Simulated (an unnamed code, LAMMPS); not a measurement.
# Molecular dynamics of a frame of liquid 54SiO2-46MgO (mol %) from 1800 K, run at 900 K (61 atoms), part 3 of 3

Aim: follow a frame of liquid 54SiO2-46MgO (mol %) from 1800 K, run at 900 K (61 atoms) for a short time with forces from DFT, then look at structure and electrons in the last frame.

unnamed code; Kohn-Sham DFT, revPBE, PAW (set soft_2), plane waves.

The cell: 13 Si, 11 Mg and 37 O. The network of bonds at the start is that of the classical potential that made the cell. The cell was made at 1800 K but the dynamics is set to 900 K: the trajectory isn't one at 1800 K. Sampling is at Γ alone, for a cell whose shortest periodic width is 10 Å.

So far, density (g/cm³): step 5 (local order late in the run) 2.34.

### 6. Single point at the last frame

The last frame is solved once more, with the analyses that the dynamics left out.

input.yaml

```yaml
crystal:
  lattice:
    - [9.54549, 0.0, 0.0]
    - [0.0, 9.54549, 0.0]
    - [0.0, 0.0, 9.54549]
  atoms:
    - { symbol: Si, position: [0.82731, 0.92949, 0.77181] }
    - { symbol: Si, position: [0.48236, 0.28348, 0.5804] }
    - { symbol: Si, position: [0.8148, 0.16975, 0.53748] }
    - { symbol: Si, position: [0.43899, 0.57061, 0.93457] }
    - { symbol: Si, position: [0.00368, 0.85527, 0.04925] }
    - { symbol: Si, position: [0.60111, 0.50503, 0.19724] }
    - { symbol: Si, position: [0.82215, 0.73078, 0.50384] }
    - { symbol: Si, position: [0.91582, 0.30267, 0.8824] }
    - { symbol: Si, position: [0.31406, 0.87277, 0.49377] }
    - { symbol: Si, position: [0.92093, 0.53438, 0.13064] }
    - { symbol: Si, position: [0.04627, 0.34443, 0.37329] }
    - { symbol: Si, position: [0.12441, 0.63111, 0.5536] }
    - { symbol: Si, position: [0.75782, 0.94553, 0.24682] }
    - { symbol: Mg, position: [0.12454, 0.49188, 0.81152] }
    - { symbol: Mg, position: [0.25256, 0.06232, 0.21798] }
    - { symbol: Mg, position: [0.52505, 0.794, 0.76104] }
    - { symbol: Mg, position: [0.49689, 0.63584, 0.47407] }
    - { symbol: Mg, position: [0.16374, 0.14026, 0.67791] }
    - { symbol: Mg, position: [0.55666, 0.15086, 0.28909] }
    - { symbol: Mg, position: [0.31803, 0.2707, 0.9123] }
    - { symbol: Mg, position: [0.36491, 0.79277, 0.14929] }
    - { symbol: Mg, position: [0.65549, 0.11605, 0.98328] }
    - { symbol: Mg, position: [0.33656, 0.3432, 0.2861] }
    - { symbol: Mg, position: [0.69054, 0.48096, 0.67121] }
    - { symbol: O, position: [0.4525, 0.45252, 0.55614] }
    - { symbol: O, position: [0.41639, 0.20221, 0.43826] }
    - { symbol: O, position: [0.77753, 0.09251, 0.37132] }
    - { symbol: O, position: [0.12971, 0.65571, 0.71482] }
    - { symbol: O, position: [0.95419, 0.44228, 0.26456] }
    - { symbol: O, position: [0.54245, 0.47284, 0.04026] }
    - { symbol: O, position: [0.09818, 0.28941, 0.83109] }
    - { symbol: O, position: [0.75995, 0.56733, 0.16188] }
    - { symbol: O, position: [0.66427, 0.25873, 0.57215] }
    - { symbol: O, position: [0.98734, 0.696, 0.48455] }
    - { symbol: O, position: [0.56756, 0.34699, 0.25092] }
    - { symbol: O, position: [0.11909, 0.45822, 0.48375] }
    - { symbol: O, position: [0.95642, 0.9102, 0.89161] }
    - { symbol: O, position: [0.48433, 0.61114, 0.26925] }
    - { symbol: O, position: [0.95761, 0.4484, 0.98331] }
    - { symbol: O, position: [0.3021, 0.46945, 0.92602] }
    - { symbol: O, position: [0.15695, 0.24885, 0.28442] }
    - { symbol: O, position: [0.1503, 0.89619, 0.10721] }
    - { symbol: O, position: [0.35159, 0.92242, 0.33161] }
    - { symbol: O, position: [0.55595, 0.58313, 0.79103] }
    - { symbol: O, position: [0.7166, 0.60421, 0.50634] }
    - { symbol: O, position: [0.88761, 0.94131, 0.14436] }
    - { symbol: O, position: [0.77485, 0.82537, 0.36314] }
    - { symbol: O, position: [0.83118, 0.80412, 0.65236] }
    - { symbol: O, position: [0.81659, 0.36377, 0.76177] }
    - { symbol: O, position: [0.25243, 0.70121, 0.46496] }
    - { symbol: O, position: [0.0094, 0.68338, 0.08858] }
    - { symbol: O, position: [0.20929, 0.97579, 0.57011] }
    - { symbol: O, position: [0.89395, 0.0587, 0.65994] }
    - { symbol: O, position: [0.38145, 0.22605, 0.69432] }
    - { symbol: O, position: [0.95197, 0.26055, 0.49263] }
    - { symbol: O, position: [0.6163, 0.99164, 0.1666] }
    - { symbol: O, position: [0.86442, 0.18147, 0.98105] }
    - { symbol: O, position: [0.45779, 0.81325, 0.56553] }
    - { symbol: O, position: [0.66666, 0.97262, 0.81559] }
    - { symbol: O, position: [0.39117, 0.1761, 0.07953] }
    - { symbol: O, position: [0.41095, 0.72518, 0.96819] }
kpoints:
  mp_grid: { grid: [1, 1, 1] }
hamiltonian:
  xc: revpbe
scf:
  occupations: { method: fermi_dirac, width: 0.155 }
output:
  forces: true
  stress: true
  populations: true
  dos:
    method: { smearing: { sigma: 0.08 } }
    de: 0.1
    projected: { site_lists: { Mg: [Mg], O: [O], Si: [Si] } }
  eigenvalues: true
  write_density: true
  write_potential: true
  volumetric_format: npy
```

Started as:

```bash
$ dft run input.yaml --threads 4 --pin off --max-ram 8192MiB --backend cpu --events-out ev --progress --plain --runs-dir out
```

Numbers of over 12 decimals in the logs are rounded to 6 here.

What it wrote:

```text
band count auto-derived: 259 (N_el = 384.0; filled up to band 192; 253 by the electrons, moments and atoms)
[...]
Crystal: 61 atoms, lattice volume = 869.750 Å³
Basis set: ecut = 420 eV, 17071 PW (Γ), exchange–correlation on 128×128×128 points (8 copies of the dense FFT grid, shifted against one another)
Bands: 259, of which v1, the nominal top of the filled ones, is band 192 counted from 1 (191 counted from 0)
Symmetry: 1 space group operations
[...]
k-points: 1
[...]
SCF iter   1: F=—  HF=-50581.374606 eV  |F-HF|=—  |Δ(HF+E_count)|=         —  Δρ=4.02e-3  dr2=1.63e-1  ethr=1.77e-3  ⟨swp⟩=5.0  Hψ=1065  notcnv=0  defer=38
[...]
SCF iter  10: F=-50581.369205 eV  HF=-50581.369205 eV  |F-HF|=7.77e-8  |Δ(HF+E_count)|=   1.57e-7  Δρ=2.33e-6  dr2=5.00e-8  ethr=2.60e-11  ⟨swp⟩=18.0  Hψ=2349  notcnv=0
SCF 1 converged in 10 iterations: F = -50581.369205 eV  dr2 = 5.00e-8
[...]
SCF converged after 10 iterations
Free energy (F): -50581.369205 eV
[...]
Internal energy: -50581.367213 eV  (E = F + TS)
E sigma→0 (E₀):  -50581.368209 eV
Entropy (-TS):   -0.001992 eV (-0.033 meV/atom)
Fermi energy:    4.962203 eV
[...]
--- Forces (eV/Å), atoms counted from 1 ---
  atom   1  Si     1.81970677     1.26910786    -1.40828046
  atom   2  Si    -0.71742661     1.33576411    -4.80704687
  atom   3  Si    -0.53643676    -1.72017395    -1.35397117
  atom   4  Si     3.94765421    -4.64874197    -2.05007695
  atom   5  Si    -1.26083046    -0.84215377     0.82701573
  atom   6  Si    -0.82811544    -0.77300078    -0.91017133
  atom   7  Si     1.20285417     0.52975031    -2.70613655
  atom   8  Si     1.56751745     1.48934988     0.78337694
  atom   9  Si    -0.25748399    -1.06731374    -1.26942095
  atom  10  Si     0.68853659     1.19950011    -2.55506087
  atom  11  Si    -0.47388618     1.37751796     0.70767242
  atom  12  Si     0.26884054    -1.23581187    -3.04898812
  atom  13  Si     1.35344886     1.57669970     3.25078456
  atom  14  Mg     0.27918634    -0.34991223     2.02809300
[...]
atom  60  O     -0.45586309    -0.59885304     0.65362828
  atom  61  O     -0.47804028     4.01693339     0.34096419
  max |Σ_I F_I| component: 9.30e-5 eV/Å
--- Stress (GPa, compression-positive) ---
       -2.426411       1.462130       0.698779
        1.462130       0.856819      -0.322346
        0.698778      -0.322347      -1.669238
  P = ⅓ Tr σ = -1.0796 GPa (-10.796 kbar)
--- Band table (eV) ---
[...]
--- Löwdin populations: 61 sites ---
  site symbol       q [e]
     0     Si      2.3254
     1     Si      2.4182
     2     Si      2.3127
[...]
60      O      7.0647
  spilling = 0.011001 (of n_electrons = 384.000000)
```

Wall time 6.8 s (4 threads of Arm Neoverse V2, shared host); peak memory 0.95 GiB.

Read from the output:

| Property | Result |
| --- | --- |
| free energy | -50581.3692 eV |
| free energy per atom | -829.2028 eV/atom |
| SCF cycles | 10 |
| pressure | -1.08 GPa |
| r.m.s. force component | 1.296 eV/Å |
| longest force | 6.434 eV/Å |
| Fermi energy | 4.962 eV |
| gap (highest filled to lowest empty level) | 2.527 eV |
| spilling of the projection | 0.011 |

Neighbours are counted within 2.16 Å (O-Si), 2.75 Å (O-Mg), the cutoffs taken from the dynamics.

Length of the force by element and coordination:

```tsv
element	coordination	atoms	mean length of the force (eV/Å)	spread	least	most
Mg	all	11	1.11	0.606	0.370	2.32
Mg	4	8	1.19	0.692	0.370	2.32
Mg	5	3	0.911	0.123	0.739	1.01
O	all	37	1.70	1.11	0.141	5.31
O	2	15	1.68	0.841	0.310	3.68
O	3	20	1.72	1.30	0.141	5.31
O	4	1	2.29	0	2.29	2.29
O	5	1	0.997	0	0.997	0.997
Si	all	13	2.94	1.40	1.45	6.43
```

Löwdin charges by element and coordination (they lack the spilled electrons, 0.069 e an atom on average):

```tsv
element	coordination	atoms	mean charge (e)	spread	least	most
Mg	all	11	1.63	0.0207	1.60	1.67
Mg	4	8	1.63	0.0227	1.60	1.67
Mg	5	3	1.63	0.0141	1.61	1.65
O	all	37	-0.958	0.135	-1.33	-0.774
O	2	15	-0.858	0.0869	-1.02	-0.774
O	3	20	-1.01	0.0991	-1.11	-0.801
O	4	1	-1.14	0	-1.14	-1.14
O	5	1	-1.33	0	-1.33	-1.33
Si	all	13	1.67	0.0593	1.58	1.77
```

States in the cell by windows of 1 eV, zero at the Fermi level; the larger projections on atomic orbitals stand beside the total:

```tsv
from (eV)	to (eV)	total	O p	Si p	Mg s	O s
-18	-17	4.9	0.0	0.5	0.1	4.2
-17	-16	2.0	0.0	0.0	0.1	1.9
-16	-12	0.0	0.0	0.0	0.0	0.0
-12	-11	2.0	1.3	0.1	0.0	0.1
-11	-10	3.9	2.6	0.2	0.0	0.2
-10	-9	6.3	4.3	0.6	0.0	0.3
-9	-8	9.8	7.0	1.3	0.1	0.4
-8	-7	12.0	8.9	1.8	0.2	0.4
-7	-6	21.4	16.8	2.3	0.8	0.8
-6	-5	34.0	28.3	3.0	0.8	1.1
-5	-4	42.5	38.7	1.6	0.6	0.7
-4	-3	41.8	39.3	0.9	0.3	0.4
-3	-2	39.9	38.3	0.5	0.2	0.2
-2	-1	8.4	8.0	0.1	0.0	0.0
-1	1	0.0	0.0	0.0	0.0	0.0
1	2	2.0	0.1	0.0	1.1	0.4
2	3	1.8	0.3	0.1	0.9	0.1
3	4	9.4	1.3	1.2	3.3	1.0
4	5	13.6	1.6	3.1	3.0	1.2
```

The curve was stored every 0.100 eV, coarse against its broadening of 0.08 eV, so these counts are rough.

Between -26 and -18 eV lie 67 more states.

The stored curve holds about 296 of the 384 electrons; the rest, give or take the few that broadening carries across the Fermi level, lie in deeper levels below its range.

The levels nearest the highest filled one (over half full), pooled over k-points and spins:

```tsv
level less the highest filled one (eV)	occupation
-0.869	2
-0.761	2
-0.725	2
-0.592	2
-0.157	2
0	2
2.53	0.001
4.18	0
4.38	0
4.53	0
4.68	0
5.09	0
```

Electrostatic potential energy in the ab plane at fractional z = 0.484, with atoms of Si and Mg and O within 0.2 Å of it. With pseudopotentials it is smooth inside the atoms' cores, unlike the true potential.

Values in eV, 13 rows by 16 columns, each cell a mean:
```
 10  10   9   3 -12 -18  -1   8   9   9   9   9   9   9   9   9
 10  10   8  -2 -39 -44 -16   5   9  10   9   8   6   5   7   9
  8   9   8   2 -17 -20  -3   2   7   8   8   3 -15 -25  -6   5
-29   0   0 -24 -35  -1   4  -6  -9   2   6   0 -33 -44 -22 -32
-17 -15 -20 -13 -14   5  -1 -37 -42  -6  -1 -27 -19 -12  -1 -16
  6  -5  -8   3   8   8   4 -12 -16   1   0 -25  -7   8   8   8
  6 -25 -29   5  10  10   7   2   7   8   9   9   9   9   9   9
  4 -19 -21   7   9   9   8   3   8   9   9   9   9   9   8   7
 -2   1   5   8   9   8   6   1   2   6   8   8   7   7   2  -9
-11   4   6   8   9   8  -7  -8  -1   5   6   4  -2  -5 -21 -41
  6   7   7   8  10   8 -18 -11   6   7   7   1 -25 -35 -10  -6
  9   9   9   9  10  10   9   9   9   8   8   4  -9 -15   0   7
  9  10  10   8   8   8   8   9   9   9   8   8   6   6   7   9
```
Columns run along a (9.5 Å; values clipped at the 3rd and 97th percentile), rows up along b (9.5 Å). Atoms in or near the plane, at fractional coordinates: Si at (0.82, 0.73), Si at (0.31, 0.87), Mg at (0.50, 0.64), O at (0.99, 0.70), O at (0.12, 0.46), O at (0.25, 0.70), O at (0.95, 0.26).

Valence density in the ab plane at fractional z = 0.484, with atoms of Si and Mg and O within 0.2 Å of it. It is the smooth field of the valence electrons, not physical close to the nuclei.

Ten steps, logarithmic in the rise over the least value, from '0' (0 e/Å³) to '9' (24 e/Å³), each cell a mean:
```
000012321100000000000000000
000012221111000000000000000
000001110012110000000000000
000001111122321000001110000
110001222122321000011211111
421013443212221000011111234
642124665211121000112101356
653224665211576211333311357
432123443102798412565421234
211111111001576213576410011
012321000001121012454210000
124542100012221000121100000
146763100013331000000000000
135653100013331000000000000
123431000011221000000000001
211110000001111000000000233
421000000012211111210002466
521000000134321112221113577
420000000245531112221113466
100000000245421001111112233
000000000123210000012221110
000000000001000000012221000
000001100000000000001110000
000012211000000000000000000
```
Columns run along a (9.5 Å), rows up along b (9.5 Å). Atoms in or near the plane, at fractional coordinates: Si at (0.82, 0.73), Si at (0.31, 0.87), Mg at (0.50, 0.64), O at (0.99, 0.70), O at (0.12, 0.46), O at (0.25, 0.70), O at (0.95, 0.26).

Mean Löwdin charges: Mg +1.63, O -0.96, Si +1.67 e (they miss 1.1 % of the electrons, so they add up to more than the cell's charge). The largest share in the top eV of filled states is O p (98 % of the projected weight), and in the lowest eV of empty states Mg s (60 % of the projected weight).

Local excerpt of 10 atoms (numbers count through the whole input) about O31, which has 4 bonded neighbours where the commonest count for O is 3; x, y, z are measured from there.

```tsv
atom	x	y	z	distance (Å)	bonds	Löwdin charge (e)	Fx	Fy	Fz (eV/Å)
O31	0.00	0.00	0.00	0.00	4	-1.14	-0.87	-1.87	-1.00
Si8	-1.74	0.13	0.49	1.81	4	1.58	1.57	1.49	0.78
Mg14	0.25	1.93	-0.19	1.96	4	1.67	0.28	-0.35	2.03
Mg18	0.63	-1.42	-1.46	2.13	4	1.65	0.10	0.08	-0.76
Mg20	2.10	-0.18	0.78	2.24	4	1.60	0.31	-0.30	0.08
O39	-1.34	1.52	1.45	2.49	3	-0.86	-0.08	0.01	-0.11
O40	1.95	1.72	0.91	2.75	3	-1.09	-0.56	0.77	-0.64
O57	-2.23	-1.03	1.43	2.84	2	-0.96	-1.96	-0.78	0.02
O49	-2.69	0.71	-0.66	2.86	2	-1.02	1.37	-0.46	0.47
O54	2.70	-0.60	-1.31	3.06	3	-1.04	-1.95	-1.43	4.73
```

The column of bonds counts only the pairs O-Si within 2.16 Å, O-Mg within 2.75 Å; other neighbours, such as metal atoms beside each other in a compound, aren't counted, and periodic images can show an atom twice.

### 7. Summary of results

| Quantity | Value |
| --- | --- |
| mean temperature, second half | 898.8 K |
| temperature swing, second half | 81.81 K |
| free energy per atom | -829.2028 eV/atom |
| pressure | -1.08 GPa |
| r.m.s. force component | 1.296 eV/Å |
| gap (highest filled to lowest empty level) | 2.527 eV |
| wall time of the 3 DFT runs | 34 min |

Over the second half of 696 fs the temperature averages 899 K with swings of 82 K r.m.s. The count of bonds goes from 94 in the first frame to 99 in the last, by one set of cutoffs: 4 pairs passed out of them and 9 came within. The run spans 0.70 ps, too short for its means to be equilibrium values. Counting bonds as in the table, 73 % of Mg atoms have 4, 54 % of O atoms have 3 and all Si atoms have 4 bonded neighbours. 43 % of the oxygens bridge two formers (Si) and 54 % are non-bridging; 3 % join none. Between filled and empty levels lie 2.53 eV (at Γ alone); a semilocal functional tends to put such gaps too low. In a disordered cell it changes from sample to sample and from frame to frame.

**Limits.** The starting topology of bonds comes from the classical model; in DFT 4 of its 94 bonded pairs passed out of the cutoffs and 9 came within them. The stress is far from hydrostatic: its diagonal is -2.4, 0.9, -1.7 GPa, compression counted positive. The pressure of a single frame lacks the kinetic term, about 0.87 GPa here.

[Logs are printed without paths, hosts, clocks, repeated set-up lines and the standing remarks that a program may print on its own settings, such as how far it seeks lower states.]

[Hosts, paths, dates, database ids (printed as entryN), source tags and the programs' standing remarks are cut or masked in the printed files.]
